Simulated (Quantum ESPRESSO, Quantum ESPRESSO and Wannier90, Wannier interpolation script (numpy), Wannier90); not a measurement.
# Spin Hall response of 1T TaS2 monolayer

How well does 1T TaS2 monolayer turn a charge current into a spin current?

Calculated with Quantum ESPRESSO and Wannier90; PBE, plane waves, spinors with spin–orbit coupling; Wannier interpolation.

### 1. The structure

The cell holds 3 atoms: 1 Ta and 2 S. Cell: a = 3.773 Å, b = 3.773 Å, c = 16.170 Å, α = 90.0°, β = 90.0°, γ = 120.0°. own sheet built from covalent radii, 13 A of vacuum; start for a relaxation. Vacuum lies along c.

 

### 2. Coarse relaxation

The built sheet is only a guess, so atoms and in-plane cell are relaxed first, cheaply: no spin–orbit coupling and a coarse mesh. The height of the cell is held.

relax.in reads:

```
&control
  calculation = 'vc-relax', prefix = 'w', outdir = './tmp', pseudo_dir = './pseudo', forc_conv_thr = 2e-03, etot_conv_thr = 1e-5, nstep = 45
/
&system
  ibrav = 0, nat = 3, ntyp = 2
  ecutwfc = 52
  occupations = 'smearing', smearing = 'fd', degauss = 0.003675
/
&electrons
  conv_thr = 1e-09, mixing_beta = 0.4, electron_maxstep = 100
/
&ions
/
&cell
  cell_dofree = '2Dxy', press_conv_thr = 2.0
/
CELL_PARAMETERS angstrom
 3.7730000000 0.0000000000 0.0000000000
 -1.8865000000 3.2675140000 0.0000000000
 0.0000000000 0.0000000000 16.1700000000
ATOMIC_SPECIES
 Ta 1.0 Ta.upf
 S 1.0 S.upf
ATOMIC_POSITIONS crystal
 Ta 0.0000000000 0.0000000000 0.5000000000
 S 0.3333333300 0.6666666700 0.5981306800
 S 0.6666666700 0.3333333300 0.4018693200
K_POINTS automatic
 5 5 1 0 0 0
```

The run is started by

```bash
OMP_NUM_THREADS=1 mpirun -n 4 pw.x -nk 4 -in relax.in > relax.out
```

Log:

```text
[excerpt: banner, timings and solver notes left out]
Program PWSCF v.7.5 starts
     bravais-lattice index     =            0
     lattice parameter (alat)  =       7.1299  a.u.
     unit-cell volume          =    1345.2744 (a.u.)^3
     number of atoms/cell      =            3
     number of atomic types    =            2
     number of electrons       =        25.00
     number of Kohn-Sham states=           17
[...]
Called by electrons:
     Called by c_bands:
     Called by *egterg:
     Called by h_psi:
                                        0.00s GPU  (     925 calls)
     General routines
     Parallel routines
=------------------------------------------------------------------------------=
   JOB DONE.
=------------------------------------------------------------------------------=
=------------------------------------------------------------------------------=
   JOB DONE.
=------------------------------------------------------------------------------=
[key lines of the parts left out:]
!    total energy              =    -174.58527184 Ry
the Fermi energy is     0.5422 ev
convergence has been achieved in  14 iterations
```

Elapsed: 65 s, on 4 MPI ranks of Arm Neoverse V2, shared host.

Over 11 geometries the lattice constant goes from 3.773 to 3.395 Å and the thickness between the outer atoms from 3.17 to 3.04 Å; the total force ends at 7.0e-4 eV/Å.

### 3. Relaxation

A finer mesh and a tighter force limit finish the relaxation; a new start also renews the basis for the changed cell.

relax.in reads:

```
&control
  calculation = 'vc-relax', prefix = 'w', outdir = './tmp', pseudo_dir = './pseudo', forc_conv_thr = 4e-04, etot_conv_thr = 1e-5, nstep = 45
/
&system
  ibrav = 0, nat = 3, ntyp = 2
  ecutwfc = 52
  occupations = 'smearing', smearing = 'fd', degauss = 0.003675
/
&electrons
  conv_thr = 1e-09, mixing_beta = 0.4, electron_maxstep = 100
/
&ions
/
&cell
  cell_dofree = '2Dxy', press_conv_thr = 0.5
/
CELL_PARAMETERS angstrom
 3.3954704613 0.0000000000 0.0000000000
 -1.6977352306 2.9405636773 0.0000000000
 0.0000000000 0.0000000000 16.1700000000
ATOMIC_SPECIES
 Ta 1.0 Ta.upf
 S 1.0 S.upf
ATOMIC_POSITIONS crystal
 Ta 0.0000000000 -0.0000000000 0.5000000000
 S 0.3333333333 0.6666666667 0.5938679237
 S 0.6666666667 0.3333333333 0.4061320763
K_POINTS automatic
 8 8 1 0 0 0
```

Log:

```text
[excerpt: banner, timings and solver notes left out]
[banner, memory and clock lines left out]
     bravais-lattice index     =            0
     lattice parameter (alat)  =       6.4165  a.u.
     unit-cell volume          =    1089.5249 (a.u.)^3
     number of atoms/cell      =            3
     number of atomic types    =            2
     number of electrons       =        25.00
     number of Kohn-Sham states=           17
[...]
total   stress  (Ry/bohr**3)                   (kbar)     P=       -0.17
  -0.00000032   0.00000000   0.00000000           -0.05        0.00        0.00
   0.00000000  -0.00000032   0.00000000            0.00       -0.05        0.00
   0.00000000   0.00000000  -0.00000291            0.00        0.00       -0.43
     XML data file, charge density, pseudopotentials, collected wavefunctions
                                        0.00s GPU  (     923 calls)
                                        0.00s GPU  (     923 calls)
[key lines of the parts left out:]
!    total energy              =    -174.58166450 Ry
the Fermi energy is     0.4997 ev
convergence has been achieved in  13 iterations
```

The job ended after 47 s (4 MPI ranks).

Over 8 geometries the lattice constant goes from 3.395 to 3.378 Å and the thickness between the outer atoms from 3.04 to 3.07 Å; the total force ends at 0.0037 eV/Å.

### 4. Self-consistent run

A spin Hall current needs spin–orbit coupling here, so the states are spinors from the start. The run fixes the density and the energy scale for the windows of the Wannier step.

scf.in reads:

```
&control
  calculation = 'scf', prefix = 'w', outdir = './tmp', pseudo_dir = './pseudo'
/
&system
  ibrav = 0, nat = 3, ntyp = 2
  ecutwfc = 39
  occupations = 'smearing', smearing = 'mv', degauss = 0.009996
  nbnd = 39
  noncolin = .true., lspinorb = .true.
/
&electrons
  conv_thr = 1e-09, mixing_beta = 0.4, mixing_mode = 'plain', electron_maxstep = 100
/
CELL_PARAMETERS angstrom
 3.37838872 0.00000000 0.00000000
 -1.68919436 2.92577045 0.00000000
 0.00000000 0.00000000 16.17000000
ATOMIC_SPECIES
 Ta 1.0 Ta.upf
 S 1.0 S.upf
ATOMIC_POSITIONS crystal
 Ta 0.00000000 0.00000000 0.50000000
 S 0.33333333 0.66666667 0.59483726
 S 0.66666667 0.33333333 0.40516274
K_POINTS automatic
 7 7 1 0 0 0
```

The run is started by

```bash
OMP_NUM_THREADS=1 mpirun -n 4 pw.x -nk 4 -in scf.in > scf.out
```

Log:

```text
[excerpt: banner, timings and solver notes left out]
[banner, memory and clock lines left out]
     bravais-lattice index     =            0
     lattice parameter (alat)  =       6.3842  a.u.
     unit-cell volume          =    1078.5902 (a.u.)^3
     number of atoms/cell      =            3
     number of atomic types    =            2
     number of electrons       =        25.00
     number of Kohn-Sham states=           39
     kinetic-energy cutoff     =      39.0000  Ry
     charge density cutoff     =     156.0000  Ry
     scf convergence threshold =      1.0E-09
     mixing beta               =       0.4000
     number of iterations used =            8  plain     mixing
     Exchange-correlation= PBE
                           (   1   4   3   4   0   0   0)
     Non magnetic calculation with spin-orbit
     celldm(1)=   6.384229  celldm(2)=   0.000000  celldm(3)=   0.000000
     celldm(4)=   0.000000  celldm(5)=   0.000000  celldm(6)=   0.000000
     crystal axes: (cart. coord. in units of alat)
               a(1) = (   1.000000   0.000000   0.000000 )
               a(2) = (  -0.500000   0.866025   0.000000 )
               a(3) = (   0.000000   0.000000   4.786305 )
     reciprocal axes: (cart. coord. in units 2 pi/alat)
               b(1) = (  1.000000  0.577350 -0.000000 )
               b(2) = (  0.000000  1.154701  0.000000 )
               b(3) = (  0.000000 -0.000000  0.208929 )
     PseudoPot. # 1 for Ta read from file:
     ./pseudo/Ta.upf
     Pseudo is Norm-conserving + core correction, Zval = 13.0
     Generated using ONCVPSP code by D. R. Hamann
     PseudoPot. # 2 for S  read from file:
     ./pseudo/S.upf
     Pseudo is Norm-conserving + core correction, Zval =  6.0
     Generated using ONCVPSP code by D. R. Hamann
     atomic species   valence    mass     pseudopotential
     Ta               13.00     1.00000     Ta( 1.00)
     S                 6.00     1.00000     S ( 1.00)
     12 Sym. Ops., with inversion, found
   Cartesian axes
     site n.     atom                  positions (alat units)
         1        Ta     tau(   1) = (   0.0000000   0.0000000   2.3931527  )
         2        S      tau(   2) = (  -0.0000000   0.5773503   2.8470728  )
         3        S      tau(   3) = (   0.5000000   0.2886751   1.9392326  )
     number of k points=     8  Marzari-Vanderbilt smearing, width (Ry)=  0.0100
                       cart. coord. in units 2pi/alat
        k(    1) = (   0.0000000   0.0000000   0.0000000), wk =   0.0204082
[... cut ...]
   -13.1304 -13.1304 -12.5149 -12.5149  -4.8880  -4.8880  -4.3133  -4.3133
    -3.8652  -3.8652  -3.0919  -3.0919  -1.7586  -1.7586  -1.4750  -1.4750
    -0.1049  -0.1049   2.2190   2.2190   2.4694   2.4694   4.3430   4.3430
     4.7051   4.7051   6.4850   6.4851   6.6798   6.6798   7.1059
          k = 0.0000 0.4949 0.0000 (  4433 PWs)   bands (ev):
   -68.2022 -68.2022 -41.1078 -41.1078 -32.5236 -32.5236 -32.3256 -32.3256
   -12.7146 -12.7146 -12.1344 -12.1344  -5.9181  -5.9181  -4.3788  -4.3788
    -3.6224  -3.6224  -3.2725  -3.2725  -2.3130  -2.3130  -1.4414  -1.4414
    -0.4686  -0.4686   2.8067   2.8067   3.3235   3.3235   5.0157   5.0157
     5.3757   5.3757   5.7810   5.7810   6.1327   6.1327   7.8918
          k = 0.1429 0.2474 0.0000 (  4459 PWs)   bands (ev):
   -68.2075 -68.2075 -41.0850 -41.0850 -32.4148 -32.4148 -32.3316 -32.3316
   -13.3212 -13.3212 -12.5645 -12.5645  -4.6903  -4.6903  -4.4433  -4.4433
    -3.5872  -3.5872  -2.7320  -2.7320  -2.2552  -2.2552  -1.3820  -1.3820
     0.7937   0.7937   1.3073   1.3073   2.5564   2.5564   3.9999   3.9999
     4.4091   4.4091   6.1642   6.1643   6.6285   6.6285   7.4535
          k = 0.1429 0.4124 0.0000 (  4436 PWs)   bands (ev):
   -68.2030 -68.2030 -41.1039 -41.1039 -32.4959 -32.4959 -32.3372 -32.3372
   -12.6795 -12.6795 -12.3801 -12.3801  -5.1815  -5.1815  -4.5362  -4.5362
    -3.6211  -3.6211  -3.3487  -3.3487  -2.6301  -2.6301  -1.9994  -1.9994
     0.6038   0.6038   1.9258   1.9258   3.2556   3.2556   4.0775   4.0775
     5.5831   5.5831   6.7128   6.7128   7.1741   7.1742   7.5697
          k = 0.1429 0.5774 0.0000 (  4414 PWs)   bands (ev):
   -68.2007 -68.2007 -41.1122 -41.1122 -32.5312 -32.5312 -32.3393 -32.3393
   -12.5593 -12.5593 -12.0606 -12.0606  -5.8439  -5.8439  -4.4166  -4.4166
    -3.6219  -3.6219  -3.3165  -3.3165  -2.7136  -2.7136  -2.2865  -2.2865
     0.4470   0.4470   2.7082   2.7082   3.1882   3.1882   4.4663   4.4663
     5.4974   5.4974   6.4056   6.4056   6.9091   6.9091   8.5787
          k = 0.2857 0.4949 0.0000 (  4406 PWs)   bands (ev):
   -68.2000 -68.2000 -41.1141 -41.1141 -32.5251 -32.5251 -32.3554 -32.3554
   -12.3388 -12.3388 -12.1989 -12.1989  -5.1829  -5.1829  -4.6562  -4.6562
    -4.0628  -4.0628  -3.3010  -3.3010  -3.0801  -3.0801  -2.5730  -2.5730
     1.5466   1.5466   1.8403   1.8403   2.9247   2.9247   4.2604   4.2604
     5.6012   5.6012   6.9430   6.9430   7.9534   7.9535   8.2307
     the Fermi energy is     0.5662 ev
!    total energy              =    -174.82547168 Ry
     estimated scf accuracy    <          2.5E-10 Ry
     smearing contrib. (-TS)   =      -0.00105035 Ry
     internal energy E=F+TS    =    -174.82442133 Ry
     The total energy is F=E-TS. E is the sum of the following terms:
     one-electron contribution =    -658.39476405 Ry
     hartree contribution      =     329.30652428 Ry
     xc contribution           =     -42.36083887 Ry
     ewald contribution        =     196.62465731 Ry
     convergence has been achieved in  11 iterations
     XML data file, charge density, pseudopotentials, collected wavefunctions
                                        0.00s GPU  (     123 calls)
                                        0.00s GPU  (     123 calls)
```

It took 14 s on 4 MPI ranks.

Read from the output:

* Fermi energy: 0.5662 eV

The run, held to time reversal, converged; its Fermi energy lies at 0.57 eV on this program's zero.

### 5. States along a path

A path that lies mostly off the mesh serves as the test of the interpolation.

bands.in reads:

```
&control
  calculation = 'bands', prefix = 'w', outdir = './tmp', pseudo_dir = './pseudo', verbosity = 'low'
/
&system
  ibrav = 0, nat = 3, ntyp = 2
  ecutwfc = 39
  occupations = 'smearing', smearing = 'mv', degauss = 0.009996
  nbnd = 39
  noncolin = .true., lspinorb = .true.
/
&electrons
  conv_thr = 1e-09, mixing_beta = 0.4, mixing_mode = 'plain', electron_maxstep = 100, diago_full_acc = .true.
/
CELL_PARAMETERS angstrom
 3.37838872 0.00000000 0.00000000
 -1.68919436 2.92577045 0.00000000
 0.00000000 0.00000000 16.17000000
ATOMIC_SPECIES
 Ta 1.0 Ta.upf
 S 1.0 S.upf
ATOMIC_POSITIONS crystal
 Ta 0.00000000 0.00000000 0.50000000
 S 0.33333333 0.66666667 0.59483726
 S 0.66666667 0.33333333 0.40516274
K_POINTS crystal_b
4
 0.00000000 0.00000000 0.00000000 10
 0.50000000 -0.00000000 0.00000000 10
 0.33333333 0.33333333 0.00000000 10
 0.00000000 0.00000000 0.00000000 10
```

The run is started by

```bash
OMP_NUM_THREADS=1 mpirun -n 4 pw.x -nk 4 -in bands.in > bands.out
```

Log:

```text
[excerpt: banner, timings and solver notes left out]
[banner, memory and clock lines left out]
     bravais-lattice index     =            0
     lattice parameter (alat)  =       6.3842  a.u.
     unit-cell volume          =    1078.5902 (a.u.)^3
     number of atoms/cell      =            3
     number of atomic types    =            2
     number of electrons       =        25.00
     number of Kohn-Sham states=           39
     kinetic-energy cutoff     =      39.0000  Ry
     charge density cutoff     =     156.0000  Ry
     Exchange-correlation= PBE
[...]
4.4915   4.4915   4.9866   4.9866   5.4318   5.4318   6.1383
          k = 0.0000 0.0000 0.0000 (  4417 PWs)   bands (ev):
   -68.2120 -68.2120 -41.0601 -41.0601 -32.3348 -32.3348 -32.2926 -32.2926
   -14.1120 -14.1120 -12.6633 -12.6633  -5.6177  -5.6177  -3.3335  -3.3335
    -3.2418  -3.2418  -2.0710  -2.0710  -0.3055  -0.3055  -0.1742  -0.1742
     0.5755   0.5755   0.6661   0.6661   1.0772   1.0772   4.4945   4.4945
     4.5323   4.5323   4.8778   4.8778   5.3449   5.3449   6.0270
     XML data file, pseudopotentials, collected wavefunctions
                                        0.00s GPU  (     567 calls)
                                        0.00s GPU  (     567 calls)
```

Wall time 45 s (4 MPI ranks); 3 min of CPU time.

### 6. Non-self-consistent run

This interface needs every point of a uniform mesh, without symmetry, and many empty states for the outer window.

nscf.in reads:

```
&control
  calculation = 'nscf', prefix = 'w', outdir = './tmp', pseudo_dir = './pseudo', verbosity = 'low'
/
&system
  ibrav = 0, nat = 3, ntyp = 2
  ecutwfc = 39
  occupations = 'smearing', smearing = 'mv', degauss = 0.009996
  nbnd = 102
  noncolin = .true., lspinorb = .true.
  nosym = .true., noinv = .true.
/
&electrons
  conv_thr = 1e-09, mixing_beta = 0.4, mixing_mode = 'plain', electron_maxstep = 100, diago_full_acc = .true.
/
CELL_PARAMETERS angstrom
 3.37838872 0.00000000 0.00000000
 -1.68919436 2.92577045 0.00000000
 0.00000000 0.00000000 16.17000000
ATOMIC_SPECIES
 Ta 1.0 Ta.upf
 S 1.0 S.upf
ATOMIC_POSITIONS crystal
 Ta 0.00000000 0.00000000 0.50000000
 S 0.33333333 0.66666667 0.59483726
 S 0.66666667 0.33333333 0.40516274
K_POINTS crystal
25
 0.0000000000 0.0000000000 0.0000000000 0.04000000
 0.0000000000 0.2000000000 0.0000000000 0.04000000
 0.0000000000 0.4000000000 0.0000000000 0.04000000
 ... (the rest of the uniform mesh)
```

The run is started by

```bash
OMP_NUM_THREADS=1 mpirun -n 4 pw.x -nk 4 -in nscf.in > nscf.out
```

Log:

```text
[excerpt: banner, timings and solver notes left out]
[banner, memory and clock lines left out]
     bravais-lattice index     =            0
     lattice parameter (alat)  =       6.3842  a.u.
     unit-cell volume          =    1078.5902 (a.u.)^3
     number of atoms/cell      =            3
     number of atomic types    =            2
     number of electrons       =        25.00
     number of Kohn-Sham states=          102
     kinetic-energy cutoff     =      39.0000  Ry
     charge density cutoff     =     156.0000  Ry
[...]
14.5811  14.5811  14.7344  14.7344  15.2228  15.2228  15.5823  15.5823
    15.7061  15.7061  15.7310  15.7310  16.2521  16.2521  17.0411  17.0411
    17.8163  17.8163  18.0403  18.0403  18.7786  18.7786  19.3176  19.3176
    19.4538  19.4538  19.9734  19.9734  19.9882  19.9882  20.6269  20.6269
    20.8043  20.8043  22.2308  22.2308  22.4095  22.4095
     the Fermi energy is     0.4628 ev
     (compare with:     0.5662 eV, computed in scf)
     XML data file, pseudopotentials, collected wavefunctions
                                        0.00s GPU  (     514 calls)
                                        0.00s GPU  (     514 calls)
```

Run time: 2.5 min. Hardware: 4 MPI ranks.

### 7. The interface to Wannier90

Overlaps between neighbouring points give spreads and the position operator; the spin matrices serve the spin current.

pw2wan.in reads:

```
&inputpp
  outdir = './tmp', prefix = 'w', seedname = 'w'
  write_mmn = .true., write_amn = .true., write_spn = .true., spn_formatted = .true.
/
```

The run is started by

```bash
OMP_NUM_THREADS=1 mpirun -n 4 pw2wannier90.x -in pw2wan.in > pw2wannier90.out
```

Log:

```text
[excerpt: banner, timings and solver notes left out]
[banner, memory and clock lines left out]
     Reading nscf_save data
     ./tmp/w.save/
     IMPORTANT: XC functional enforced from input :
     Exchange-correlation= PBE
                           (   1   4   3   4   0   0   0)
     Any further DFT definition will be discarded
     Please, verify this is what you really want
     Reading collected, re-writing distributed wavefunctions
      Spin CASE ( non-collinear )
  Wannier mode is: standalone
  -----------------
  *** Reading nnkp
  -----------------
[...]
0.000000    0.000000    2.393153  2  1  1    1.000000
[... cut ...]
  *** Compute  A projections
  Number of local k points =       25
  AMN calculated
  ---------------
  *** Compute  M
  ---------------
  Number of local k points =       25
  MMN calculated
  ------------------
  *** Compute  Spin
  ------------------
  Number of local k points =       25
  SPIN calculated
  *** Orbital terms are not computed
  *** SHC terms are not computed
  ----------------
  *** Write bands
  ----------------
  *** Plot info is not printed
  *** Parity info is not printed
  ------------
  *** Stop pp
  ------------
     Internal routines:
     Internal routines:
```

Elapsed: 17 s, on 4 MPI ranks.

[end of part 1 of 3]

[Logs and program files are shortened in this print: banners, set-up blocks, solver, clock and traceback lines can be left out without a mark of their own.]

[Logs are printed without paths, hosts, clocks, repeated set-up lines and the standing remarks that a program may print on its own settings, such as how far it seeks lower states.]

[Hosts, paths, dates, database ids (printed as entryN), source tags and the programs' standing remarks are cut or masked in the printed files.]

[Where a cell is said to come from a database of computed structures, the database is the Materials Project.]

[Lattice constants of own cells that a recipe calls measured were typed without a cited source.]
